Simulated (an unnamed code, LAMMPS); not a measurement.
## Finding the fault: amorphous polyisobutylene (as short chains C10H22) at 400 K (64 atoms)

Program: the unnamed code. The cell: 20 C and 44 H.

Contents of input.yaml:

```yaml
crystal:
  lattice:
    - [8.31826, 0.0, 0.0]
    - [0.0, 8.31826, 0.0]
    - [0.0, 0.0, 8.31826]
  atoms:
    - { symbol: C, position: [0.59157, 0.16775, 0.10968] }
    - { symbol: C, position: [0.6202, 0.22368, 0.27847] }
    - { symbol: C, position: [0.49929, 0.18242, 0.40448] }
    - { symbol: C, position: [0.55378, 0.22918, 0.57468] }
    - { symbol: C, position: [0.48955, 0.00287, 0.42017] }
    - { symbol: C, position: [0.32445, 0.23996, 0.36434] }
    - { symbol: C, position: [0.27819, 0.4225, 0.36804] }
    - { symbol: C, position: [0.24325, 0.48113, 0.53623] }
    - { symbol: C, position: [0.11578, 0.44314, 0.27597] }
    - { symbol: C, position: [0.40804, 0.53854, 0.28761] }
    - { symbol: H, position: [0.47275, 0.18889, 0.05107] }
    - { symbol: H, position: [0.67221, 0.22166, 0.02189] }
    - { symbol: H, position: [0.634, 0.04851, 0.08954] }
    - { symbol: H, position: [0.73972, 0.16533, 0.30978] }
    - { symbol: H, position: [0.6548, 0.34907, 0.28455] }
    - { symbol: H, position: [0.46753, 0.18477, 0.66097] }
    - { symbol: H, position: [0.67118, 0.18404, 0.60926] }
    - { symbol: H, position: [0.56217, 0.35581, 0.5885] }
    [... 40 atom lines left out ...]
    - { symbol: H, position: [0.69277, 0.65182, 0.10026] }
    - { symbol: H, position: [0.55462, 0.70702, 0.95058] }
    - { symbol: H, position: [0.63975, 0.50972, 0.96416] }
    - { symbol: H, position: [0.82224, 0.71515, 0.59179] }
    - { symbol: H, position: [0.64516, 0.78692, 0.66032] }
    - { symbol: H, position: [0.67388, 0.57263, 0.64408] }
kpoints:
  mp_grid: { grid: [1, 1, 1] }
hamiltonian:
  xc: pbe
  dispersion: d3bj
scf:
  occupations: { method: gaussian, width: 0.05 }
  eigensolver:
    kind:
      support_functions: { accuracy: low, density_matrix: { truncated: {} } }
  max_iter: 60
output:
  forces: true
  eigenvalues: true
  populations: true
```

Command:

```
$ dft run input.yaml --threads 4 --pin off --max-ram 8192MiB --backend cpu --events-out ev --progress --plain --runs-dir out
```

Log:

```text
Error: 2 input errors — fix all and re-run
  1. scf.eigensolver.kind.support_functions.density_matrix.truncated with output.eigenvalues: true / output.band_residual_tolerance — output.eigenvalues: true solves for levels over bands that are not computed with a truncated density matrix; leave output.eigenvalues out, or use density_matrix: full
  2. scf.eigensolver.kind.support_functions.density_matrix.truncated with output.populations / output.dos.projected / output.hubbard — populations and occupation matrices are of bands that are not computed with a truncated density matrix; use density_matrix: full
```

It took 0.03 s on 4 threads of Arm Neoverse V1, shared host; peak memory 0.032 GiB.

What is at fault here, and what would mend it?

Levels asked of a truncated density matrix: support_functions.accuracy = "low" and support_functions.density_matrix.truncated = {}.

The fix is to ask for no levels or populations, or keep the full density matrix.

The program refused it before any cycle.

[Logs are printed without paths, hosts, clocks, repeated set-up lines and the standing remarks that a program may print on its own settings, such as how far it seeks lower states.]

[Hosts, paths, dates, database ids (printed as entryN), source tags and the programs' standing remarks are cut or masked in the printed files.]
